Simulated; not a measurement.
## CsLaTeS: complex band structure

A new crystal, CsLaTeS: structure, gap and complex bands. It is built by putting Te for part of the S in the CsLaS2 structure of space group R-3m, with the volume rescaled by atomic radii. The parent structure comes from the Materials Project.

Calculated with an electronic-structure code; PBE DFT, plane waves, PAW files, in the first sound run; inputs show where later runs differ.

This is a report of a sequence of runs, with most program output left out.

The structure was built from a prototype and need not be the compound's stable phase.

### Step 1. The starting structure

The structure is trigonal, space group R3m (No. 160). The conventional cell has a = 4.436 Å, b = 4.436 Å, c = 24.884 Å, α = 90.00°, β = 90.00°, γ = 120.00°. Nearest to Cs lie 3 S at 3.65 Å and 3 Te at 3.65 Å. Nearest to La lie 3 Te at 3.00 Å and 3 S at 3.00 Å. S has 3 La at 3.00 Å and 3 Cs at 3.65 Å nearest. Nearest to Te lie 3 La at 3.00 Å and 3 Cs at 3.65 Å. It derives from CsLaS2. Te for part of the S in the CsLaS2 structure of space group R-3m. Farther neighbours and most contacts between anions are not listed.

### Step 2. Relaxing the new crystal

The substituted atoms don't fit the parent's cell, so cell and atoms relax together. A small smearing keeps the run stable in case the gap closes on the way.

input.yaml reads:

```yaml
crystal:
  lattice:
    - [2.217872448, 1.2804892549, 8.2947193215]
    - [-2.217872448, 1.2804892549, 8.2947193215]
    - [0.0, -2.5609785098, 8.2947193215]
  atoms:
    - { symbol: Cs, position: [0.0, 0.0, 0.0] }
    - { symbol: La, position: [0.5, 0.5, 0.5] }
    - { symbol: S, position: [0.22908551, 0.22908551, 0.22908551] }
    - { symbol: Te, position: [0.77091449, 0.77091449, 0.77091449] }
kpoints:
  mp_grid: { grid: [6, 6, 6] }
scf:
  occupations: { method: gaussian, width: 0.03 }
hamiltonian:
  xc: pbe
output:
  forces: true
  stress: true
relax:
  f_tol: 0.02
  max_steps: 60
  cell: {}
```

Command:

```bash
dft run input.yaml --threads 2 --pin off --max-ram 4096MiB --backend cpu --events-out ev --progress --plain --runs-dir out
```

Elapsed: 66 s, on 2 threads of Arm Neoverse N1, shared host; peak memory 0.47 GiB; 2.2 min of CPU time.

Step by step:

| step | energy less that of the first step (eV) | largest force component (eV/Å) | pressure (GPa) | volume (Å³) |
| --- | --- | --- | --- | --- |
| 1 | 0.0000 | 2.6901 | 4.61 | 141.34 |
| 2 | -0.5041 | 0.1979 | 1.32 | 146.75 |
| 3 | -0.5288 | 0.0508 | 0.43 | 150.35 |
| 4 | -0.5319 | 0.0224 | -0.04 | 152.75 |
| 5 | -0.5323 | 0.0128 | 0.00 | 152.45 |
| 6* | -0.5328 | 0.0128 | 0.01 | 152.45 |

Relaxation steps marked * repeat the geometry before them on a plane-wave basis chosen anew for their cell, so energy and pressure can jump there.

Forces are held to the 6 operations that the run works with; a distortion that breaks them can't arise in this run.

| conventional cell, symmetrised | before | after | change |
| --- | --- | --- | --- |
| a (Å) | 4.436 | 4.537 | +2.3 % |
| b (Å) | 4.436 | 4.537 | +2.3 % |
| c (Å) | 24.884 | 25.661 | +3.1 % |
| volume (Å³/atom) | 35.34 | 38.11 | +7.9 % |

The atoms that moved most (Å, as changes of fractional coordinates times the final cell):

| atom | dx | dy | dz | length |
| --- | --- | --- | --- | --- |
| La2 | 0.000 | 0.000 | 0.221 | 0.221 |
| Cs1 | 0.000 | 0.000 | -0.120 | 0.120 |
| Te4 | 0.000 | 0.000 | -0.085 | 0.085 |
| S3 | 0.000 | 0.000 | -0.015 | 0.015 |

Final coordinates:

```cif
data_structure
_symmetry_space_group_name_H-M 'P 1'
_symmetry_Int_Tables_number 1
_cell_length_a 8.9456
_cell_length_b 8.9456
_cell_length_c 8.9456
_cell_angle_alpha 29.377
_cell_angle_beta 29.377
_cell_angle_gamma 29.377
_cell_volume 152.45
loop_
_atom_site_label
_atom_site_type_symbol
_atom_site_fract_x
_atom_site_fract_y
_atom_site_fract_z
_atom_site_occupancy
Cs1 Cs 0.99532 0.99532 0.99532 1
La2 La 0.50860 0.50860 0.50860 1
S3 S 0.22849 0.22849 0.22849 1
Te4 Te 0.76759 0.76759 0.76759 1
```

Numbers from this step:

```
free energy  : -19809.5781 eV
Fermi energy : 7.109 eV
pressure     : 0.005072 GPa
```

The largest force component on a free atom ends at 0.013 eV/Å.

### Step 3. The bulk crystal and its band edges

The energy window and the wavevectors of the next steps follow from the band edges, so these are searched first, off the mesh as well.

input.yaml reads:

```yaml
crystal:
  lattice:
    - [2.2682720403, 1.3095874731, 8.5535736732]
    - [-2.2682720403, 1.3095874731, 8.5535736732]
    - [0.0, -2.6191749461, 8.5535736732]
  atoms:
    - { symbol: Cs, position: [-0.0046796959, -0.0046796959, -0.0046796959] }
    - { symbol: La, position: [0.5085962421, 0.5085962421, 0.5085962421] }
    - { symbol: S, position: [0.2284909234, 0.2284909234, 0.2284909234] }
    - { symbol: Te, position: [0.7675925303, 0.7675925303, 0.7675925303] }
kpoints:
  mp_grid: { grid: [6, 6, 6] }
  band_path: { path: [VBM, CBM], npoints: 30 }
scf:
  occupations: { method: fixed }
hamiltonian:
  xc: pbe
output:
  eigenvalues: true
  write_potential: true
  write_density: true
  volumetric_format: npy
```

Elapsed: 45 s, on 2 threads; peak memory 0.44 GiB.

Numbers from this step:

```yaml
free_energy: -19809.5782 eV
fermi_energy: 6.255 eV
gap_on_the_k_mesh: 1.707 eV
gap_on_path: 1.707 eV, by band count; negative where bands overlap
direct_gap_on_path: 2.120 eV
edge_places_on_path: 0, 0.8363 1/A along the path
```

The electronic bands at the labelled points (eV, zero at the Fermi level (highest filled level under fixed occupations); v1 is the highest filled band, c1 the lowest empty one):

| point | v4 | v3 | v2 | v1 | c1 | c2 | c3 | c4 |
| --- | --- | --- | --- | --- | --- | --- | --- | --- |
| VBM | -2.03 | -0.58 | 0.00 | 0.00 | 2.42 | 2.57 | 2.72 | 2.72 |
| halfway | -1.86 | -1.26 | -0.66 | -0.35 | 2.21 | 2.63 | 2.63 | 2.69 |
| CBM | -1.69 | -1.37 | -0.72 | -0.41 | 1.71 | 2.61 | 2.62 | 2.68 |

The searched edges give 1.71 eV, as on the mesh.

### Step 4. Complex bands, plane (101)

This step: PBE DFT, plane waves, PAW files; complex bands by layer matching along the plane's normal.

The same crystal is laid in a cell whose first two vectors span the (101) plane (indices of the standard conventional cell, whose axes can be ordered otherwise than in the bulk input). At fixed energy and wavevector in the plane the solver finds all kz, real and complex. A few wavevectors are listed, (0, 0) and (-0.5, 0) in units of the plane's reciprocal vectors; the slowest state needn't be among them.

input.yaml reads:

```yaml
crystal:
  lattice:
    - [8.945596681, 0.0, 0.0]
    - [1.150299579, 4.388284753, 0.0]
    - [1.150299579, 2.043378559, 3.883509642]
  atoms:
    - { symbol: Cs, position: [0.9859609123, 0.0046796959, 0.0046796959] }
    - { symbol: La, position: [0.5257887263, 0.4914037579, 0.4914037579] }
    - { symbol: S, position: [0.6854727702, 0.7715090766, 0.7715090766] }
    - { symbol: Te, position: [0.3027775909, 0.2324074697, 0.2324074697] }
kpoints:
  mp_grid: { grid: [6, 6, 6] }
scf:
  occupations: { method: fixed }
hamiltonian:
  xc: pbe
output:
  eigenvalues: true
  transmission:
    leads: [[0, 0]]
    kpoints: [[0.0, 0.0], [-0.5, 0.0]]
    e_range: [-1.0, 2.71]
    de: 0.07
```

Wall time 2.9 min (2 threads); peak memory 1 GiB.

Numbers from this step:

```yaml
level_to_which_the_leads_are_filled: 0.8534 eV from the Fermi level
decay_constant_at_the_filling_level_zone_centre: 0.1997 Å⁻¹
decay_constant_at_the_filling_level_slowest_listed_point: 0.1997 Å⁻¹
```

K parallel (0, 0); values up to 1.5 1/Å, a degenerate pair printed once or twice; energies at which all values exceed this have no row. Im kz of the slowest decaying states against energy, zero at the highest filled level on the SCF mesh:

| energy (eV) | decay 1 (Å⁻¹) | decay 2 (Å⁻¹) | decay 3 (Å⁻¹) | decay 4 (Å⁻¹) |
| --- | --- | --- | --- | --- |
| -1.00 | 0.0616 | 0.366 | 0.403 | 0.464 |
| -0.86 | 0.382 | 0.451 | 0.473 | 0.712 |
| -0.72 | 0.346 | 0.428 | 0.594 | 0.718 |
| -0.58 | 0.0420 | 0.262 | 0.383 | 0.590 |
| -0.44 | 0.239 | 0.319 | 0.583 | 0.585 |
| -0.23 | 0.307 | 0.382 | 0.569 | 0.671 |
| -0.09 | 0.336 | 0.401 | 0.559 | 0.679 |
| -0.02 | 0.347 | 0.407 | 0.553 | 0.681 |
| 0.05 | 0.0603 | 0.123 | 0.357 | 0.411 |
| 0.19 | 0.113 | 0.223 | 0.375 | 0.417 |
| 0.33 | 0.143 | 0.275 | 0.388 | 0.419 |
| 0.47 | 0.165 | 0.309 | 0.395 | 0.419 |
| 0.61 | 0.181 | 0.333 | 0.397 | 0.416 |
| 0.75 | 0.194 | 0.350 | 0.396 | 0.410 |
| 0.96 | 0.209 | 0.366 | 0.390 | 0.398 |
| 1.10 | 0.215 | 0.372 | 0.384 | 0.388 |
| 1.24 | 0.221 | 0.375 | 0.376 | 0.376 |
| 1.38 | 0.224 | 0.362 | 0.366 | 0.375 |
| 1.52 | 0.226 | 0.346 | 0.353 | 0.372 |
| 1.66 | 0.225 | 0.328 | 0.336 | 0.367 |
| 1.80 | 0.222 | 0.309 | 0.313 | 0.360 |
| 1.94 | 0.214 | 0.276 | 0.290 | 0.351 |
| 2.15 | 0.155 | 0.183 | 0.268 | 0.326 |
| 2.29 | 0.138 | 0.239 | 0.262 | 0.303 |
| 2.43 | 0.160 | 0.263 | 0.282 | 0.307 |
| 2.57 | 0.229 | 0.272 | 0.290 | 0.308 |
| 2.71 | 0.100 | 0.115 | 0.285 | 0.340 |

K parallel (-0.5, 0); values up to 1.5 1/Å, a degenerate pair printed once or twice; energies at which all values exceed this have no row. The Im kz of the slowest decaying states by energy, zero at the highest filled level on the SCF mesh:

| energy (eV) | decay 1 (Å⁻¹) | decay 2 (Å⁻¹) | decay 3 (Å⁻¹) | decay 4 (Å⁻¹) |
| --- | --- | --- | --- | --- |
| -1.0000 | 0.288 | 0.442 | 0.606 | 0.701 |
| -0.7200 | 0.0892 | 0.114 | 0.400 | 0.682 |
| -0.5100 | 0.152 | 0.267 | 0.316 | 0.666 |
| -0.2300 | 0.244 | 0.306 | 0.482 | 0.645 |
| -0.0200 | 0.0732 | 0.135 | 0.275 | 0.324 |
| 0.2600 | 0.178 | 0.300 | 0.305 | 0.340 |
| 0.4700 | 0.217 | 0.312 | 0.347 | 0.358 |
| 0.7500 | 0.253 | 0.321 | 0.353 | 0.399 |
| 1.0300 | 0.278 | 0.326 | 0.353 | 0.421 |
| 1.2400 | 0.293 | 0.327 | 0.341 | 0.407 |
| 1.5200 | 0.247 | 0.313 | 0.326 | 0.372 |
| 1.7300 | 0.325 | 0.344 | 0.365 | 0.397 |
| 2.0100 | 0.332 | 0.356 | 0.359 | 0.423 |
| 2.2200 | 0.314 | 0.356 | 0.359 | 0.363 |
| 2.5000 | 0.135 | 0.250 | 0.251 | 0.368 |

At the listed wavevectors the last open channel is at -0.02 eV and the next at +1.73 eV on the grid. At +0.82 eV, the grid energy nearest the filling level (the middle of the gap on the SCF mesh), the slowest state at the listed wavevectors decays with κ = 0.200 Å⁻¹, its amplitude falling by e over 5.0 Å. Through 1 nm of this crystal that state's transmission falls by exp(−2 × 0.200 Å⁻¹ × 10 Å) = 0.018.

### Step 5. Decay over the two-dimensional zone

The listed points could miss the slowest state, so one energy near mid-gap is solved on a mesh of 6×12.

Changes to input.yaml since step 4:

```diff
@@ -18,6 +18,2 @@
   eigenvalues: true
-  transmission:
-    leads: [[0, 0]]
-    kpoints: [[0.0, 0.0], [-0.5, 0.0]]
-    e_range: [-1.0, 2.71]
-    de: 0.07
+  transmission: { leads: [[0, 0]], kmesh: [6, 12], e_range: [0.85, 0.86], de: 0.05 }
```

It took 4.2 min on 2 threads; peak memory 1.2 GiB; 8.4 min of CPU time.

Numbers from this step:

```
least decay constant on the mesh : 0.2018 Å⁻¹
```

Slowest decay constant (1/Å; 0 where a channel is open) over k1 and k2. At 0.8500 eV from the Fermi level.

Ten even steps from '0' (0.202) to '9' (0.305):
```
444575
555797
555786
664664
985546
541014
964558
646646
568755
579755
457544
344344
```
Columns: k1 (b1) from -0.5 to 0.333; rows upwards: k2 (b2) from -0.5 to 0.417.

The least value on the mesh is 0.202 Å⁻¹ at +0.85 eV. At that energy the listed points give about 0.202 Å⁻¹ by interpolation, so the mesh holds no clearly slower state.

### Step 6. Complex bands, plane (001)

The same for the (001) plane, at (0, 0), (-0.5, 0) and (0.5, 0) (two of them one point), to see how the decay depends on direction.

input.yaml reads:

```yaml
crystal:
  lattice:
    - [4.536544081, 0.0, 0.0]
    - [2.26827204, 3.928762419, 0.0]
    - [2.26827204, -1.309587473, 8.553573673]
  atoms:
    - { symbol: Cs, position: [0.9906406082, 0.0046796959, 0.0140390877] }
    - { symbol: La, position: [0.0171924842, 0.4914037579, 0.4742112737] }
    - { symbol: S, position: [0.4569818468, 0.7715090766, 0.3145272298] }
    - { symbol: Te, position: [0.5351850606, 0.2324074697, 0.6972224091] }
kpoints:
  mp_grid: { grid: [6, 6, 6] }
scf:
  occupations: { method: fixed }
hamiltonian:
  xc: pbe
output:
  eigenvalues: true
  transmission:
    leads: [[0, 0]]
    kpoints: [[0.0, 0.0], [-0.5, 0.0], [0.5, 0.0]]
    e_range: [-1.0, 2.71]
    de: 0.09
```

Run time: 43 s. Hardware: 2 threads; peak memory 0.63 GiB.

This step gave:

- decay constant at the filling level, zone centre: 0.2493 Å⁻¹
- decay constant at the filling level, slowest listed point: 0.2493 Å⁻¹

K parallel (0, 0); values up to 1.5 1/Å, a degenerate pair printed once or twice; energies at which all values exceed this have no row. Im kz of the slowest decaying states against energy, zero at the highest filled level on the SCF mesh:

| energy (eV) | decay 1 (Å⁻¹) | decay 2 (Å⁻¹) | decay 3 (Å⁻¹) | decay 4 (Å⁻¹) |
| --- | --- | --- | --- | --- |
| -1.00 | 0.466 | 0.909 | 0.981 | - |
| -0.82 | 0.448 | 0.893 | 0.964 | - |
| -0.64 | 0.421 | 0.877 | 0.946 | - |
| -0.46 | 0.105 | 0.380 | 0.861 | 0.928 |
| -0.28 | 0.156 | 0.315 | 0.844 | 0.908 |
| -0.10 | 0.149 | 0.188 | 0.826 | 0.889 |
| -0.01 | 0.200 | 0.817 | 0.879 | - |
| 0.08 | 0.210 | 0.216 | 0.808 | 0.868 |
| 0.26 | 0.226 | 0.324 | 0.789 | 0.847 |
| 0.44 | 0.237 | 0.374 | 0.770 | 0.825 |
| 0.62 | 0.244 | 0.405 | 0.750 | 0.802 |
| 0.80 | 0.248 | 0.425 | 0.728 | 0.778 |
| 1.07 | 0.249 | 0.444 | 0.694 | 0.739 |
| 1.25 | 0.247 | 0.452 | 0.669 | 0.712 |
| 1.43 | 0.242 | 0.457 | 0.641 | 0.682 |
| 1.61 | 0.234 | 0.460 | 0.612 | 0.650 |
| 1.79 | 0.223 | 0.461 | 0.577 | 0.614 |
| 1.97 | 0.207 | 0.460 | 0.537 | 0.575 |
| 2.15 | 0.187 | 0.459 | 0.464 | 0.501 |
| 2.33 | 0.158 | 0.238 | 0.451 | 0.482 |
| 2.51 | 0.0864 | 0.268 | 0.388 | 0.475 |
| 2.69 | 0.244 | 0.315 | 0.489 | 0.508 |

K parallel (-0.5, 0); values up to 1.5 1/Å, a degenerate pair printed once or twice; energies at which all values exceed this have no row. The Im kz of the slowest decaying states by energy, zero at the highest filled level on the SCF mesh:

| energy (eV) | decay 1 (Å⁻¹) | decay 2 (Å⁻¹) | decay 3 (Å⁻¹) | decay 4 (Å⁻¹) |
| --- | --- | --- | --- | --- |
| -1.00 | 0.0701 | 0.364 | 0.454 | 0.546 |
| -0.73 | 0.308 | 0.492 | 0.573 | 1.31 |
| -0.46 | 0.200 | 0.513 | 0.578 | 1.29 |
| -0.19 | 0.258 | 0.322 | 0.526 | 0.574 |
| -0.01 | 0.282 | 0.388 | 0.531 | 0.567 |
| 0.08 | 0.291 | 0.411 | 0.533 | 0.563 |
| 0.35 | 0.307 | 0.462 | 0.536 | 0.549 |
| 0.62 | 0.311 | 0.496 | 0.534 | 0.536 |
| 0.80 | 0.305 | 0.513 | 0.524 | 0.534 |
| 1.07 | 0.281 | 0.513 | 0.529 | 0.533 |
| 1.34 | 0.231 | 0.507 | 0.521 | 0.549 |
| 1.61 | 0.128 | 0.507 | 0.510 | 0.564 |
| 1.88 | 0.492 | 0.519 | 0.582 | 1.05 |
| 2.15 | 0.0308 | 0.461 | 0.562 | 0.618 |
| 2.42 | 0.0754 | 0.390 | 0.592 | 0.715 |
| 2.69 | 0.0448 | 0.131 | 0.333 | 0.648 |

K parallel (0.5, 0); values up to 1.5 1/Å, a degenerate pair printed once or twice; energies at which all values exceed this have no row. Im kz of the slowest decaying states against energy, zero at the highest filled level on the SCF mesh:

| energy (eV) | decay 1 (Å⁻¹) | decay 2 (Å⁻¹) | decay 3 (Å⁻¹) | decay 4 (Å⁻¹) |
| --- | --- | --- | --- | --- |
| -1.00 | 0.0701 | 0.364 | 0.454 | 0.546 |
| -0.82 | 0.334 | 0.482 | 0.567 | 1.32 |
| -0.73 | 0.308 | 0.492 | 0.573 | 1.31 |
| -0.55 | 0.167 | 0.196 | 0.507 | 0.578 |
| -0.37 | 0.171 | 0.224 | 0.518 | 0.578 |
| -0.28 | 0.243 | 0.269 | 0.523 | 0.576 |
| -0.10 | 0.271 | 0.359 | 0.529 | 0.571 |
| -0.01 | 0.282 | 0.388 | 0.531 | 0.567 |
| 0.17 | 0.298 | 0.431 | 0.535 | 0.559 |
| 0.35 | 0.307 | 0.462 | 0.536 | 0.549 |
| 0.44 | 0.310 | 0.474 | 0.537 | 0.544 |
| 0.62 | 0.311 | 0.496 | 0.534 | 0.536 |
| 0.80 | 0.305 | 0.513 | 0.524 | 0.534 |
| 0.89 | 0.299 | 0.520 | 0.520 | 0.533 |
| 1.07 | 0.281 | 0.513 | 0.529 | 0.533 |
| 1.25 | 0.251 | 0.508 | 0.524 | 0.544 |
| 1.34 | 0.231 | 0.507 | 0.521 | 0.549 |
| 1.52 | 0.173 | 0.506 | 0.514 | 0.559 |
| 1.70 | 0.0345 | 0.505 | 0.510 | 0.569 |
| 1.79 | 0.499 | 0.513 | 0.575 | 1.06 |
| 1.97 | 0.483 | 0.527 | 0.591 | 1.03 |
| 2.06 | 0.473 | 0.540 | 0.602 | 1.02 |
| 2.24 | 0.0731 | 0.445 | 0.602 | 0.645 |
| 2.42 | 0.0754 | 0.390 | 0.592 | 0.715 |
| 2.51 | 0.335 | 0.448 | 0.563 | 0.867 |
| 2.69 | 0.0448 | 0.131 | 0.333 | 0.648 |

At the listed wavevectors the last open channel is at -0.01 eV and the next at +1.79 eV on the grid. At +0.89 eV, the grid energy nearest the filling level (the middle of the gap on the SCF mesh), the slowest state at the listed wavevectors decays with κ = 0.249 Å⁻¹, its amplitude falling by e over 4.0 Å; the first such run, plane (101), gave 0.200 Å⁻¹.

### Step 7. Band edges at another level

This step: LDA DFT, plane waves, PAW files.

The edges again with LDA, at the same atoms.

input.yaml reads:

```yaml
crystal:
  lattice:
    - [2.2682720403, 1.3095874731, 8.5535736732]
    - [-2.2682720403, 1.3095874731, 8.5535736732]
    - [0.0, -2.6191749461, 8.5535736732]
  atoms:
    - { symbol: Cs, position: [-0.0046796959, -0.0046796959, -0.0046796959] }
    - { symbol: La, position: [0.5085962421, 0.5085962421, 0.5085962421] }
    - { symbol: S, position: [0.2284909234, 0.2284909234, 0.2284909234] }
    - { symbol: Te, position: [0.7675925303, 0.7675925303, 0.7675925303] }
kpoints:
  mp_grid: { grid: [6, 6, 6] }
  band_path: { path: [VBM, CBM], npoints: 30 }
scf:
  occupations: { method: fixed }
hamiltonian:
  xc: lda
output:
  eigenvalues: true
```

Run time: 42 s. Hardware: 2 threads; peak memory 0.44 GiB; 83 s of CPU time.

Numbers from this step:

| Item | Value |
| --- | --- |
| free energy | -19284.3621 eV |
| Fermi energy | 5.971 eV |
| gap on the k-mesh | 1.563 eV |
| gap on path | 1.563 eV, by band count; negative where bands overlap |
| direct gap on path | 1.977 eV |

The electronic bands at the labelled points (eV, zero at the Fermi level (highest filled level under fixed occupations); v1 is the highest filled band, c1 the lowest empty one):

| point | v4 | v3 | v2 | v1 | c1 | c2 | c3 | c4 |
| --- | --- | --- | --- | --- | --- | --- | --- | --- |
| VBM | -2.03 | -0.58 | 0.00 | 0.00 | 2.19 | 2.46 | 2.61 | 2.61 |
| halfway | -1.85 | -1.28 | -0.67 | -0.35 | 2.09 | 2.52 | 2.53 | 2.59 |
| CBM | -1.70 | -1.38 | -0.71 | -0.41 | 1.56 | 2.50 | 2.52 | 2.57 |

The searched edges give 1.56 eV, as on the mesh.

Between step 3 and this run (LDA) the value for the gap on the k-mesh moves from 1.71 eV to 1.56 eV.

[end of part 1 of 2]

[Logs are printed without paths, hosts, clocks, repeated set-up lines and the standing remarks that a program may print on its own settings, such as how far it seeks lower states.]

[Hosts, paths, dates, database ids (printed as entryN), source tags and the programs' standing remarks are cut or masked in the printed files.]

[New means built here by substitution; the compound itself may be known and measured.]
